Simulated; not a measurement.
# 2H-WSSe bilayer (2H stacking) in a perpendicular field, part 2 of 3

What dipole does a perpendicular field induce in the 2H-WSSe bilayer (2H stacking), and does the gap follow? A positive field points along +c.

Plane-wave DFT, PBE-D3(BJ), built-in PAW (the session's first sound run).

So far. Step 2 (Relaxation): The lattice constant a goes from 3.250 to 3.218 Å.

## Step 3: Atoms held, field 0

A sawtooth potential applies the field, turning back in the middle of the vacuum. With the dipole correction the typed value is the field outside the slab. The induced dipole is small, so the SCF threshold is tight.

The cell differs from the one that the last finished run ended in (c 44.319 → 27.501 Å).

Input file input.yaml:

```yaml
crystal:
  lattice:
    - [3.2182244049, 0.0, 0.0]
    - [-1.6091122025, 2.7870640897, 0.0]
    - [0.0, 0.0, 27.5010844484]
  atoms:
    - { symbol: Se, position: [0.3333333333, 0.6666666667, 0.3272598219] }
    - { symbol: W, position: [0.0, 0.0, 0.389757415] }
    - { symbol: S, position: [0.3333333333, 0.6666666667, 0.4458160578] }
    - { symbol: Se, position: [0.0, 0.0, 0.5541502459] }
    - { symbol: W, position: [0.3333333333, 0.6666666667, 0.6166175693] }
    - { symbol: S, position: [0.0, 0.0, 0.6727401781] }
kpoints:
  mp_grid: { grid: [18, 18, 1] }
  band_path:
    path: [[0, 0, 0], [0.5, 0, 0], [0.33333333, 0.33333333, 0], [0, 0, 0]]
    npoints: 16
hamiltonian:
  xc: pbe
  dispersion: d3bj
scf:
  occupations: { method: fermi_dirac, width: 0.02585 }
  convergence: { dr2_threshold: 1.0e-10 }
efield:
  axis: 3
  dipole_correction: true
  ramp_position: 0.97
  ramp_width: 0.06
  amplitude: 0
output:
  dos: { projected: true, e_range: [-6, 5] }
  bader: true
  write_potential: true
  write_density: true
  volumetric_format: npy
  elf: true
```

Launch:

```console
> dft run input.yaml --threads 4 --pin off --max-ram 6144MiB --backend cpu --events-out ev --progress --plain --runs-dir out
```

Numbers of over 12 decimals in the logs are rounded to 6 here.

Log:

```text
[...]
Crystal: 6 atoms, lattice volume = 246.668 Å³
Basis set: ecut = 420 eV, 4915 PW (Γ)
Bands: 44, of which v1, the nominal top of the filled ones, is band 36 counted from 1 (35 counted from 0)
Symmetry: 6 space group operations
[...]
k-points: 37 of 324 (time reversal used)
[...]
SCF iter   1: F=—  HF=-33518.275471 eV  |F-HF|=—  |Δ(HF+E_count)|=         —  Δρ=3.84e-3  dr2=1.09e-1  ethr=1.77e-3  p=-0.079 e·Å  D=-5.77e-2 V/Å  ΔV_dip=1.59 eV  dr2_dipole=1.40e-2  V_vac-E_F(+/−)=5.30/3.72 eV  ⟨swp⟩=10.2  Hψ=7513  notcnv=0  defer=6
efield: sawtooth ramp at fractional position 0.9700 (set: `efield.ramp_position`, or a place that a band, a saddle search or an elastic batch's reference lends), width 0.0600; the density the first Hamiltonian is built on has a dipole p = -0.079 e·Å; the dipole correction subtracts the counter field D = -5.77e-2 V/Å, which shifts the + side's vacuum level by +1.59 eV against the − side's; the planar-averaged density in the ramp window peaks in size at 2.8e-5 e/Å³
[...]
SCF iter   2: F=—  HF=-33518.276354 eV  |F-HF|=—  |Δ(HF+E_count)|=   8.83e-4  Δρ=2.36e-3  dr2=5.47e-2  ethr=1.51e-4  p=-0.050 e·Å  D=-3.69e-2 V/Å  ΔV_dip=1.02 eV  dr2_dipole=1.57e-2  V_vac-E_F(+/−)=5.10/4.09 eV  ⟨swp⟩=3.2  Hψ=2843  notcnv=0  defer=82
[...]
SCF iter  14: F=-33518.274443 eV  HF=-33518.274443 eV  |F-HF|=1.46e-11  |Δ(HF+E_count)|=    0.00e0  Δρ=6.84e-8  dr2=1.66e-11  ethr=1.00e-12  p=-0.069 e·Å  D=-5.04e-2 V/Å  ΔV_dip=1.39 eV  dr2_dipole=1.10e-12  V_vac-E_F(+/−)=5.19/3.80 eV  ⟨swp⟩=9.9  Hψ=4298  notcnv=0
SCF 1 converged in 14 iterations: F = -33518.274443 eV  dr2 = 1.66e-11
[...]
NSCF: frozen V_eff on 49 k-points
efield: sawtooth ramp at fractional position 0.9700 (kept from the solve that this one continues, or follows in the run), width 0.0600; the density the first Hamiltonian is built on has a dipole p = -0.069 e·Å; the dipole correction subtracts the counter field D = -5.04e-2 V/Å, which shifts the + side's vacuum level by +1.39 eV against the − side's; the planar-averaged density in the ramp window peaks in size at 1.1e-5 e/Å³
[...]
SCF converged after 14 iterations
Free energy (F): -33518.274443 eV
[...]
Internal energy: -33518.274443 eV  (E = F + TS)
E sigma→0 (E₀):  -33518.274443 eV
Fermi energy:    3.495574 eV
Dipole field:    D = -0.050364 V/Å  (p = -0.068656 e·Å, saw-weighted, corrected)
Work function:   Φ+ = 5.1893 eV   Φ− = 3.8042 eV
Levels:          The Fermi level and band energies are counted from a zero that moves with the ramp; work functions are not
[...]
--- Band table (eV; the first three rows and the last of 37) ---
  k-point 0: bands = [... 32 lower, 1.7063, 1.7063, 2.3201, 3.0105, 5.2266, 5.2266, 5.4907, 5.4907, ... 4 higher]
  k-point 1: bands = [... 32 lower, 1.6329, 1.6651, 2.3302, 2.9533, 5.1774, 5.2732, 5.2941, 5.4758, ... 4 higher]
  k-point 2: bands = [... 32 lower, 1.4528, 1.5796, 2.2732, 2.7837, 4.8618, 5.1276, 5.2054, 5.5965, ... 4 higher]
  k-point 36: bands = [... 32 lower, 0.0209, 0.5500, 2.2576, 2.9066, 4.0944, 4.7453, 5.1688, 6.0522, ... 4 higher]
--- Bader charges: 6 sites ---
  site symbol  charge [e]  shift [e]
     0     Se     -0.5290     0.0012
     1      W      1.2254     0.0037
     2      S     -0.7068     0.0024
     3     Se     -0.5171     0.0012
     4      W      1.2256     0.0037
     5      S     -0.6981     0.0024
  estimated error of the sums over rays = 4.6e-4 e
```

The job ended after 28 s (4 threads of Arm Neoverse V2, shared host; peak memory 0.82 GiB).

This step gave:

```
gap on the k-mesh                  : 1.009 eV
dipole along the normal            : -0.06866 e·Å
gap along the path                 : 1.009 eV
smallest direct gap along the path : 1.188 eV
step between the vacuum levels     : 1.385 eV
ionisation energy, upper face      : 5.674 eV
electron affinity, upper face      : 4.665 eV
ionisation energy, lower face      : 4.289 eV
gap, the smaller of path and mesh  : 1.009 eV
```

Running mean over a fixed 2.7 Å (it still follows the layers) of the planar mean; the ramp of the sawtooth is left out. Table of electron's electrostatic potential energy less the Fermi level by z:

```tsv
z (Å)	electron's electrostatic potential energy less the Fermi level (eV)
4	3.80
5	3.80
6	3.75
7	2.77
8	-0.812
9	-5.34
10	-10.8
11	-11.6
12	-8.40
13	-2.40
14	-0.864
15	-3.36
16	-9.49
17	-10.8
18	-9.40
19	-2.36
20	2.48
21	5.02
22	5.18
23	5.19
24	5.19
```

The density of states has structure finer than the step of the table below, so its rows give means over 0.25 eV, whole bins alone (the curve runs from -6 to 2.3 eV). Peaks (eV: height): -5.450: 10.1, -4.810: 25.1, -4.540: 9.50, -2.800: 14.4, 1.940: 9.81, 2.110: 11.4, 2.240: 13.0.

Density of states against energy, zero at the Fermi level of the run, which the smearing sets inside the gap; means over each step:

energy (eV), density of states (states/eV a cell) and a bar:
```
    -5.75        4.4 ###################
    -5.50        3.9 ################
    -5.25        2.6 ###########
    -5.00        4.9 #####################
    -4.75        6.4 ###########################
    -4.50        5.8 ########################
    -4.25        3.2 ##############
    -4.00        5.4 #######################
    -3.75        5.1 #####################
    -3.50        4.2 ##################
    -3.25        5.3 ######################
    -3.00        4.8 ####################
    -2.75        6.6 ############################
    -2.50        5.4 #######################
    -2.25        4.2 ##################
    -2.00        5.3 ######################
    -1.75        3.5 ###############
    -1.50        2.8 ############
    -1.25        4.2 ##################
    -1.00        1.8 ########
    -0.75        1.0 ####
    -0.50        0.2 #
    -0.25        0.0 
     0.00        0.0 
     0.25        0.0 
     0.50        0.5 ##
     0.75        2.6 ###########
     1.00        2.5 ##########
     1.25        4.0 #################
     1.50        6.8 #############################
     1.75        5.6 ########################
     2.00        7.1 ##############################
```

Projected DOS per atom over height of the atomic layer and energy from the Fermi level. Layers: Se W S Se W S from below.

Ten even steps from '_' (0.00 states/eV) to '@' (2.95 states/eV), each cell a mean:
```
..++..::@@::
..%%::..==__
::%%....--__
..++________
__::________
____________
____________
____________
________--__
__..__..++::
__==........
..==..==::::
::::..==::--
==--::--::--
==::--..::::
::..::..::::
::::::----==
::----......
::::--::--==
....::::::::
::----......
::::--::::--
```
Columns: height of the atomic layer (Å) from 9 to 18.5 (not evenly spaced); rows upwards: energy from the Fermi level (eV) from -5.96 to 2.23.

The electronic bands at the labelled points (eV, zero at the Fermi level of the run, which the smearing sets inside the gap):

```tsv
point	band 33	band 34	band 35	band 36	band 37	band 38	band 39	band 40
Γ	-1.79	-1.79	-1.18	-0.48	1.73	1.73	2.00	2.00
halfway	-2.33	-2.13	-2.01	-1.42	0.81	1.31	1.51	1.97
M	-2.19	-2.18	-1.53	-1.51	1.53	1.79	2.18	2.48
halfway	-3.24	-2.76	-1.60	-0.94	1.20	1.84	2.10	2.25
K	-3.47	-2.95	-1.24	-0.59	0.60	1.25	1.67	2.56
halfway	-2.60	-2.01	-1.94	-1.29	0.52	1.22	1.40	1.86
Γ	-1.79	-1.79	-1.18	-0.48	1.73	1.73	2.00	2.00
```

Electrostatic potential energy in the ca plane at fractional y = 0.667, with atoms of Se and S and W within 0.2 Å of it. With pseudopotentials it is smooth inside the atoms' cores, unlike the true potential.

Values in eV, 5 rows by 16 columns, each cell a mean:
```
  8   8   8   8   8   7   6   3  -7  -9   4   7   5  -7   1   2
  8   8   8   8   8   7   3  -3  -4  -5  -1   5   6  -2  -2  -8
  8   8   8   8   8   7  -7 -12  -3  -3 -30  -6   7   5 -19 -38
  8   8   8   8   8   7  -8  -9  -4  -4 -32 -10   7   5 -23 -41
  8   8   8   8   8   7  -1 -11  -2  -3 -12   2   6   1  -7 -21
```
Columns run along c (16.0 Å, from fractional 0.07 to 0.65 of the cell; values clipped at the 3rd and 97th percentile), rows up along a (3.2 Å). Atoms in or near the plane, at fractional coordinates: Se at (0.33, 0.33), S at (0.45, 0.33), W at (0.62, 0.33).

Valence density in the ca plane at fractional y = 0.667, with atoms of Se and S and W within 0.2 Å of it. It is the smooth field of the valence electrons, not physical close to the nuclei.

Values in e/Å³, 5 rows by 16 columns, each cell a mean:
```
 0  0  0  0  0  0  0  0  0  1  0  0  0  1  0  0
 0  0  0  0  0  0  0  0  0  0  0  0  0  0  0  1
 0  0  0  0  0  0  1  8  0  0  1  1  0  0  1  4
 0  0  0  0  0  0  2 15  1  1  1  1  0  0  2  4
 0  0  0  0  0  0  0  1  0  0  1  0  0  0  1  1
```
Columns run along c (16.0 Å, from fractional 0.07 to 0.65 of the cell), rows up along a (3.2 Å). Atoms in or near the plane, at fractional coordinates: Se at (0.33, 0.33), S at (0.45, 0.33), W at (0.62, 0.33).

ELF in the ca plane at fractional y = 0.667, with atoms of Se and S and W within 0.2 Å of it. It is the smooth field of the valence electrons, not physical close to the nuclei.

Ten even steps from '0' (0.00) to '9' (0.92), each cell a mean:
```
00000000000012234312321332100267777533357788
00000000000001233212321222100367777533357888
00000000001356777632224677630146776423235776
00000000014789877763237888982013443356633442
00000000136899733663247525995000122563563210
00000000136899733663247514995000122562563210
00000000024799877763247878983012343367643432
00000000001467777642225788741135665323335665
```
Columns run along c (16.0 Å, from fractional 0.13 to 0.71 of the cell), rows up along a (3.2 Å). Atoms in or near the plane, at fractional coordinates: Se at (0.33, 0.33), S at (0.45, 0.33), W at (0.62, 0.33).

The gap is 1.01 eV, with the valence edge 5.67 eV and the conduction edge 4.66 eV under the upper vacuum level. Spin-orbit coupling, left out in this run, matters for the bands of elements this heavy.

## Step 4: Atoms held, field 0.1 V/Å

input.yaml: that of step 3 with these lines changed.

```diff
@@ -28,6 +28,4 @@
   ramp_width: 0.06
-  amplitude: 0
+  amplitude: 0.1
 output:
-  dos: { projected: true, e_range: [-6, 5] }
-  bader: true
   write_potential: true
@@ -35,2 +33 @@
   volumetric_format: npy
-  elf: true
```

Log:

```text
[...]
Crystal: 6 atoms, lattice volume = 246.668 Å³
Basis set: ecut = 420 eV, 4915 PW (Γ)
Bands: 44, of which v1, the nominal top of the filled ones, is band 36 counted from 1 (35 counted from 0)
Symmetry: 6 space group operations
[...]
k-points: 37 of 324 (time reversal used)
[...]
k-point 0: bands = [... 32 lower, 1.7427, 1.7427, 2.3130, 3.0335, 5.1835, 5.1835, 5.4394, 5.4394, ... 4 higher]
  k-point 1: bands = [... 32 lower, 1.6691, 1.6934, 2.3249, 2.9783, 5.1327, 5.2312, 5.2416, 5.4236, ... 4 higher]
  k-point 2: bands = [... 32 lower, 1.4883, 1.5955, 2.2634, 2.8163, 4.8061, 5.0882, 5.1605, 5.5756, ... 4 higher]
  k-point 36: bands = [... 32 lower, 0.0037, 0.5875, 2.2104, 2.9421, 4.0474, 4.7826, 5.1337, 6.0039, ... 4 higher]
[key lines of the parts left out:]
SCF converged after 15 iterations
Free energy (F): -33518.270245 eV
Fermi energy:    3.485897 eV
Dipole field:    D = -0.011213 V/Å  (p = -0.015285 e·Å, saw-weighted, corrected)
```

Wall time 17 s (4 threads); peak memory 0.8 GiB.

The dipole is -0.0153 e·Å, 0.0534 e·Å from its value without field, and the gap 0.943 eV.

## Step 5: Single point, field -0.1 V/Å

input.yaml: that of step 4 with these lines changed.

```diff
@@ -28,3 +28,3 @@
   ramp_width: 0.06
-  amplitude: 0.1
+  amplitude: -0.1
 output:
```

Log:

```text
[...]
Crystal: 6 atoms, lattice volume = 246.668 Å³
Basis set: ecut = 420 eV, 4915 PW (Γ)
Bands: 44, of which v1, the nominal top of the filled ones, is band 36 counted from 1 (35 counted from 0)
Symmetry: 6 space group operations
[...]
k-points: 37 of 324 (time reversal used)
[...]
k-point 0: bands = [... 32 lower, 1.6689, 1.6689, 2.3241, 2.9903, 5.2690, 5.2690, 5.5415, 5.5415, ... 4 higher]
  k-point 1: bands = [... 32 lower, 1.5957, 1.6352, 2.3331, 2.9311, 5.2212, 5.3146, 5.3461, 5.5276, ... 4 higher]
  k-point 2: bands = [... 32 lower, 1.4163, 1.5618, 2.2817, 2.7532, 4.9162, 5.1659, 5.2495, 5.5620, ... 4 higher]
  k-point 36: bands = [... 32 lower, 0.0433, 0.5120, 2.3041, 2.8704, 4.1410, 4.7070, 5.2012, 6.0566, ... 4 higher]
[key lines of the parts left out:]
SCF converged after 15 iterations
Free energy (F): -33518.283975 eV
Fermi energy:    3.505414 eV
Dipole field:    D = -0.089480 V/Å  (p = -0.121977 e·Å, saw-weighted, corrected)
```

Elapsed: 18 s, on 4 threads; peak memory 0.79 GiB.

The dipole is -0.122 e·Å, -0.0533 e·Å from its value without field, and the gap 1.071 eV.

## Step 6: Atoms held, field 0.2 V/Å

input.yaml: that of step 5 with these lines changed.

```diff
@@ -28,3 +28,3 @@
   ramp_width: 0.06
-  amplitude: -0.1
+  amplitude: 0.2
 output:
```

Log:

```text
[...]
Crystal: 6 atoms, lattice volume = 246.668 Å³
Basis set: ecut = 420 eV, 4915 PW (Γ)
Bands: 44, of which v1, the nominal top of the filled ones, is band 36 counted from 1 (35 counted from 0)
Symmetry: 6 space group operations
[...]
k-points: 37 of 324 (time reversal used)
[...]
k-point 0: bands = [... 32 lower, 1.7781, 1.7781, 2.3035, 3.0585, 5.1400, 5.1400, 5.3877, 5.3877, ... 4 higher]
  k-point 1: bands = [... 32 lower, 1.7043, 1.7200, 2.3178, 3.0054, 5.0869, 5.1885, 5.1887, 5.3710, ... 4 higher]
  k-point 2: bands = [... 32 lower, 1.5228, 1.6090, 2.2533, 2.8502, 4.7490, 5.0479, 5.1149, 5.5270, ... 4 higher]
  k-point 36: bands = [... 32 lower, -0.0077, 0.6243, 2.1627, 2.9765, 4.0001, 4.8188, 5.0963, 5.9552, ... 4 higher]
[key lines of the parts left out:]
SCF converged after 16 iterations
Free energy (F): -33518.271387 eV
Fermi energy:    3.476277 eV
Dipole field:    D = 0.027975 V/Å  (p = 0.038135 e·Å, saw-weighted, corrected)
```

Run time: 19 s. Hardware: 4 threads; peak memory 0.8 GiB; 73 s of CPU time.

The dipole is 0.0381 e·Å, 0.107 e·Å from its value without field, and the gap 0.872 eV.

## Step 7: Atoms held, field -0.2 V/Å

input.yaml: that of step 6 with these lines changed.

```diff
@@ -28,3 +28,3 @@
   ramp_width: 0.06
-  amplitude: 0.2
+  amplitude: -0.2
 output:
```

Log:

```text
[...]
Crystal: 6 atoms, lattice volume = 246.668 Å³
Basis set: ecut = 420 eV, 4915 PW (Γ)
Bands: 44, of which v1, the nominal top of the filled ones, is band 36 counted from 1 (35 counted from 0)
Symmetry: 6 space group operations
[...]
k-points: 37 of 324 (time reversal used)
[...]
k-point 0: bands = [... 32 lower, 1.6306, 1.6306, 2.3246, 2.9734, 5.3108, 5.3108, 5.5918, 5.5918, ... 4 higher]
  k-point 1: bands = [... 32 lower, 1.5576, 1.6041, 2.3327, 2.9122, 5.2641, 5.3553, 5.3977, 5.5788, ... 4 higher]
  k-point 2: bands = [... 32 lower, 1.3788, 1.5424, 2.2879, 2.7259, 4.9694, 5.2024, 5.2925, 5.5267, ... 4 higher]
  k-point 36: bands = [... 32 lower, 0.0700, 0.4737, 2.3498, 2.8335, 4.1871, 4.6678, 5.2304, 6.0349, ... 4 higher]
[key lines of the parts left out:]
SCF converged after 15 iterations
Free energy (F): -33518.298838 eV
Fermi energy:    3.515384 eV
Dipole field:    D = -0.128586 V/Å  (p = -0.175285 e·Å, saw-weighted, corrected)
```

Elapsed: 18 s, on 4 threads; peak memory 0.79 GiB.

The dipole is -0.175 e·Å, -0.107 e·Å from its value without field, and the gap 1.125 eV.

## Step 8: Atoms held, field 0.35 V/Å

input.yaml: that of step 7 with these lines changed.

```diff
@@ -28,4 +28,6 @@
   ramp_width: 0.06
-  amplitude: -0.2
+  amplitude: 0.35
 output:
+  dos: { projected: true, e_range: [-6, 5] }
+  bader: true
   write_potential: true
@@ -33 +35,2 @@
   volumetric_format: npy
+  elf: true
```

Log:

```text
[...]
Crystal: 6 atoms, lattice volume = 246.668 Å³
Basis set: ecut = 420 eV, 4915 PW (Γ)
Bands: 44, of which v1, the nominal top of the filled ones, is band 36 counted from 1 (35 counted from 0)
Symmetry: 6 space group operations
[...]
k-points: 37 of 324 (time reversal used)
[...]
k-point 36: bands = [... 32 lower, -0.0134, 0.6782, 2.0903, 3.0262, 3.9284, 4.8709, 5.0369, 5.8812, ... 4 higher]
--- Bader charges: 6 sites ---
  site symbol  charge [e]  shift [e]
     0     Se     -0.5459     0.0012
     1      W      1.2261     0.0037
     2      S     -0.6982     0.0024
     3     Se     -0.5264     0.0012
     4      W      1.2267     0.0037
     5      S     -0.6821     0.0024
  estimated error of the sums over rays = 4.4e-4 e
[key lines of the parts left out:]
SCF converged after 16 iterations
Free energy (F): -33518.283125 eV
Fermi energy:    3.461642 eV
Dipole field:    D = 0.086852 V/Å  (p = 0.118395 e·Å, saw-weighted, corrected)
```

Elapsed: 30 s, on 4 threads; peak memory 0.81 GiB.

The dipole is 0.118 e·Å, 0.187 e·Å from its value without field, and the gap 0.760 eV.

## Step 9: Response, atoms held

This step: plane-wave DFT, PBE-D3(BJ), built-in PAW; response to a field along the normal, atoms held.

The dipoles give the slope, and the difference of two potentials shows where the field is screened.

Numbers from this step:

```yaml
equivalent_conductor_thickness_p_eps_0ae: 10.76 Å
distance_between_the_outer_atoms: 9.501 Å
```

The dipole of the cell by applied field:

```tsv
applied field (V/Å)	dipole of the cell (e·Å)
-0.200	-0.175
-0.100	-0.122
0.000	-0.0687
0.100	-0.0153
0.200	0.0381
0.350	0.118
```

Local field over the applied field, running mean. From the potentials at -0.1 and 0.1 V/Å; running mean over 2.5 Å. Local field over applied field against z:

```tsv
z (Å)	local field over applied field
5	0.995
6	0.960
7	0.782
8	0.444
9	0.138
10	0.0441
11	0.0433
12	0.100
13	0.239
14	0.265
15	0.142
16	0.0492
17	0.0390
18	0.0921
19	0.322
20	0.669
21	0.923
22	0.990
23	0.999
```

Electrons, planar mean, per unit field. The induced electron density by z:

```tsv
z (Å)	induced electron density (e/Å³ per V/Å)
5	2.2e-5
6	1.9e-4
7	0.00127
8	0.00355
9	8.4e-4
10	-7.9e-4
11	3.2e-4
12	-7.1e-4
13	-0.00205
14	0.00143
15	8.7e-4
16	-2.9e-4
17	1.2e-4
18	-3.8e-4
19	-0.00208
20	-0.00229
21	-3.7e-4
22	-4.5e-5
23	-4.7e-6
```

The smaller of the gaps on the path and on the k-mesh, counted as 0 under 0.03 eV. Table of gap by applied field:

```tsv
applied field (V/Å)	gap (eV)
-0.200	1.13
-0.100	1.07
0.000	1.01
0.100	0.943
0.200	0.872
0.350	0.760
```

By hand: between -0.1 and 0.1 V/Å the dipole changes by 0.1067 e·Å, a slope of 0.5335 e·Å²/V. A perfect conductor of thickness t has p = ε₀AEt, so t = 180.95 × 0.5335 / 8.969 = 10.76 Å (e/ε₀ = 180.95 V·Å, A in Å²).

The induced dipole is that of a conductor 10.76 Å thick.

(Continued in part 3 of 3.)

[Logs are printed without paths, hosts, clocks, repeated set-up lines and the standing remarks that a program may print on its own settings, such as how far it seeks lower states.]

[Hosts, paths, dates, database ids (printed as entryN), source tags and the programs' standing remarks are cut or masked in the printed files.]

[Maps of the electrostatic potential energy from the program leave out the sawtooth potential of an applied field or a dipole correction, so their vacuum need not be flat; planar profiles and work functions include it.]

[The density of states shown here was stored with 400 of the rows of the run's finer table, so its peaks can read low, often by over a quarter, or be missed, and its means over a window can be off by a tenth or more.]
